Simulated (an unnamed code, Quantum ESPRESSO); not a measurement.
# Thickness dependence of 1T-ZrSe2, part 5 of 9

What does each added layer of 1T-ZrSe2 bring in screening, and what does it do to the gap?

Quantum ESPRESSO 7.5; plane-wave DFT, LDA, GBRV ultrasoft pseudopotentials; geometry by the unnamed code with PAW datasets.

So far. Step 6 (Electrostatic potential, 1 layer): The slope in the vacuum is 0.100 eV/Å for an applied 0.10 V/Å, as it should be. Step 7 (Band structure, 1 layer: no field): Along this path the valence top lies at Γ and the conduction bottom at M.

## 12. SCF with pw.x, 2 layers: field 0.1 V/Å

Contents of n2.f1.in:

```
&control
  prefix = 'n2.f1'
  outdir = './out'
  pseudo_dir = './pseudo'
  calculation = 'scf'
  tprnfor = .true.
  tefield = .true.
  dipfield = .true.
/
&system
  ibrav = 0
  nat = 6
  ntyp = 2
  ecutwfc = 40
  ecutrho = 200
  occupations = 'smearing'
  smearing = 'fd'
  degauss = 0.004
  edir = 3
  emaxpos = 0.97
  eopreg = 0.04
  eamp = 0.00194469
  nbnd = 28
/
&electrons
  conv_thr = 1e-09
  mixing_beta = 0.4
  electron_maxstep = 120
  mixing_mode = 'plain'
  startingpot = 'file'
/
ATOMIC_SPECIES
  Se  78.9710  se_lda_v1.uspp.F.UPF
  Zr  91.2240  zr_lda_v1.uspp.F.UPF
CELL_PARAMETERS angstrom
  3.75343044688834 0.00000000000000 -0.00000000000000
  -1.87671522344417 3.25056611834328 0.00000000000000
  -0.00000000000000 0.00000000000000 27.22669233230000
ATOMIC_POSITIONS crystal
  Se  0.666666666667 0.333333333333 0.330355826593
  Zr  0.000000000000 0.000000000000 0.388852268111
  Se  0.333333333333 0.666666666667 0.447236557354
  Se  0.666666666667 0.333333333333 0.552763444312
  Zr  -0.000000000000 -0.000000000000 0.611147731549
  Se  0.333333333333 0.666666666667 0.669644172081
K_POINTS automatic
  6 6 1 0 0 0
```

The run is started by

```console
cp -r out/n2.f0.save out/n2.f1.save
OMP_NUM_THREADS=1 mpirun -n 4 pw.x -nk 2 -in n2.f1.in > n2.f1.out
```

Log:

```text
[banner, memory and clock lines left out]
Program PWSCF v.7.5 starts
[...]
number of electrons       =        48.00
     number of Kohn-Sham states=           28
     kinetic-energy cutoff     =      40.0000  Ry
     charge density cutoff     =     200.0000  Ry
[...]
number of k points=    20  Fermi-Dirac smearing, width (Ry)=  0.0040
[...]
Dense  grid:   106779 G-vectors     FFT dimensions: (  32,  32, 240)
[...]
The initial density is read from file :
[...]
negative rho (up, down):  1.209E-01 0.000E+00
[...]
Starting wfcs are   42 randomized atomic wfcs
[...]
negative rho (up, down):  1.208E-01 0.000E+00
[...]
estimated scf accuracy    <       0.10987531 Ry
[...]
negative rho (up, down):  1.208E-01 0.000E+00
[...]
estimated scf accuracy    <      76.36867938 Ry
[...]
negative rho (up, down):  1.208E-01 0.000E+00
[...]
estimated scf accuracy    <       0.03921041 Ry
[...]
negative rho (up, down):  1.207E-01 0.000E+00
[...]
estimated scf accuracy    <       0.03036359 Ry
[...]
negative rho (up, down):  1.207E-01 0.000E+00
[...]
estimated scf accuracy    <       0.02299497 Ry
[...]
negative rho (up, down):  1.208E-01 0.000E+00
[...]
estimated scf accuracy    <       0.01579421 Ry
[...]
negative rho (up, down):  1.208E-01 0.000E+00
[...]
estimated scf accuracy    <       0.00868099 Ry
[...]
negative rho (up, down):  1.208E-01 0.000E+00
[...]
estimated scf accuracy    <       0.00635688 Ry
[...]
negative rho (up, down):  1.208E-01 0.000E+00
[...]
estimated scf accuracy    <       0.00513114 Ry
[...]
negative rho (up, down):  1.208E-01 0.000E+00
[...]
estimated scf accuracy    <       0.00364066 Ry
[...]
negative rho (up, down):  1.209E-01 0.000E+00
[...]
estimated scf accuracy    <       0.00051387 Ry
[...]
negative rho (up, down):  1.209E-01 0.000E+00
[...]
estimated scf accuracy    <       0.00002594 Ry
[...]
negative rho (up, down):  1.209E-01 0.000E+00
[...]
estimated scf accuracy    <       0.00002026 Ry
[...]
negative rho (up, down):  1.208E-01 0.000E+00
[...]
estimated scf accuracy    <       0.00002602 Ry
[...]
negative rho (up, down):  1.208E-01 0.000E+00
[...]
estimated scf accuracy    <       0.00000695 Ry
[...]
negative rho (up, down):  1.208E-01 0.000E+00
[...]
estimated scf accuracy    <       0.00000890 Ry
[...]
negative rho (up, down):  1.208E-01 0.000E+00
[...]
estimated scf accuracy    <       0.00000521 Ry
[...]
negative rho (up, down):  1.209E-01 0.000E+00
[...]
estimated scf accuracy    <       0.00000259 Ry
[...]
negative rho (up, down):  1.209E-01 0.000E+00
[...]
estimated scf accuracy    <       0.00000078 Ry
[...]
negative rho (up, down):  1.209E-01 0.000E+00
[...]
estimated scf accuracy    <       0.00000001 Ry
[...]
negative rho (up, down):  1.209E-01 0.000E+00
[...]
estimated scf accuracy    <          8.3E-09 Ry
[...]
negative rho (up, down):  1.209E-01 0.000E+00
[...]
Computed dipole along edir(3) :
        Dipole                0.1409 Ry au,          0.3581 Debye
        Dipole field          0.0008 Ry au,
        E field amplitude [Ha a.u.]:  1.9447E-03
        Potential amp.        0.1141 Ry
        Total length         49.3930 bohr
[...]
the Fermi energy is     0.3242 ev
!    total energy              =    -371.91985520 Ry
     estimated scf accuracy    <          2.9E-10 Ry
     smearing contrib. (-TS)   =      -0.00052749 Ry
     internal energy E=F+TS    =    -371.91932770 Ry
[...]
one-electron contribution =   -2022.97526837 Ry
     hartree contribution      =    1015.72669393 Ry
     xc contribution           =    -152.56727971 Ry
     ewald contribution        =     787.89696315 Ry
     electric field correction =      -0.00043670 Ry
     convergence has been achieved in  22 iterations
     negative rho (up, down):  1.209E-01 0.000E+00
[...]
Total force =     0.029910     Total SCF correction =     0.000059
[...]
```

Numbers from this step:

* free energy: -5060.2274 eV
* energy at zero smearing: -5060.2238 eV
* Fermi energy: 0.3242 eV
* dipole along the normal: 0.07455 e·Å
* valence top, on the run's zero: 0.2346 eV
* conduction bottom, on the run's zero: 0.4433 eV
* gap by band count: 0.2087 eV

## 13. Electrostatic potential, 2 layers

Contents of n2.f1.pot.in:

```
&inputpp
  prefix = 'n2.f1'
  outdir = './out'
  filplot = 'n2.f1.pot.dat'
  plot_num = 11
/
```

The run is started by

```console
OMP_NUM_THREADS=1 mpirun -n 4 pp.x -in n2.f1.pot.in > n2.f1.pot.out
```

This step gave:

* slope of the potential above: 0.1000 eV/Å
* upper vacuum line continued to the top atoms, over the valence top: 5.630 eV
* slope of the potential below: 0.09999 eV/Å
* lower vacuum line continued to the bottom atoms, over the valence top: 5.812 eV

The slope in the vacuum is 0.100 eV/Å for an applied 0.10 V/Å, as it should be.

(Part 5 of 9 ends here.)

[Logs are printed without paths, hosts, clocks, repeated set-up lines and the standing remarks that a program may print on its own settings, such as how far it seeks lower states.]

[Hosts, paths, dates, database ids (printed as entryN), source tags and the programs' standing remarks are cut or masked in the printed files.]

[Maps of the electrostatic potential energy from the unnamed code leave out the sawtooth potential of an applied field or a dipole correction, so their vacuum need not be flat; planar profiles and work functions include it.]
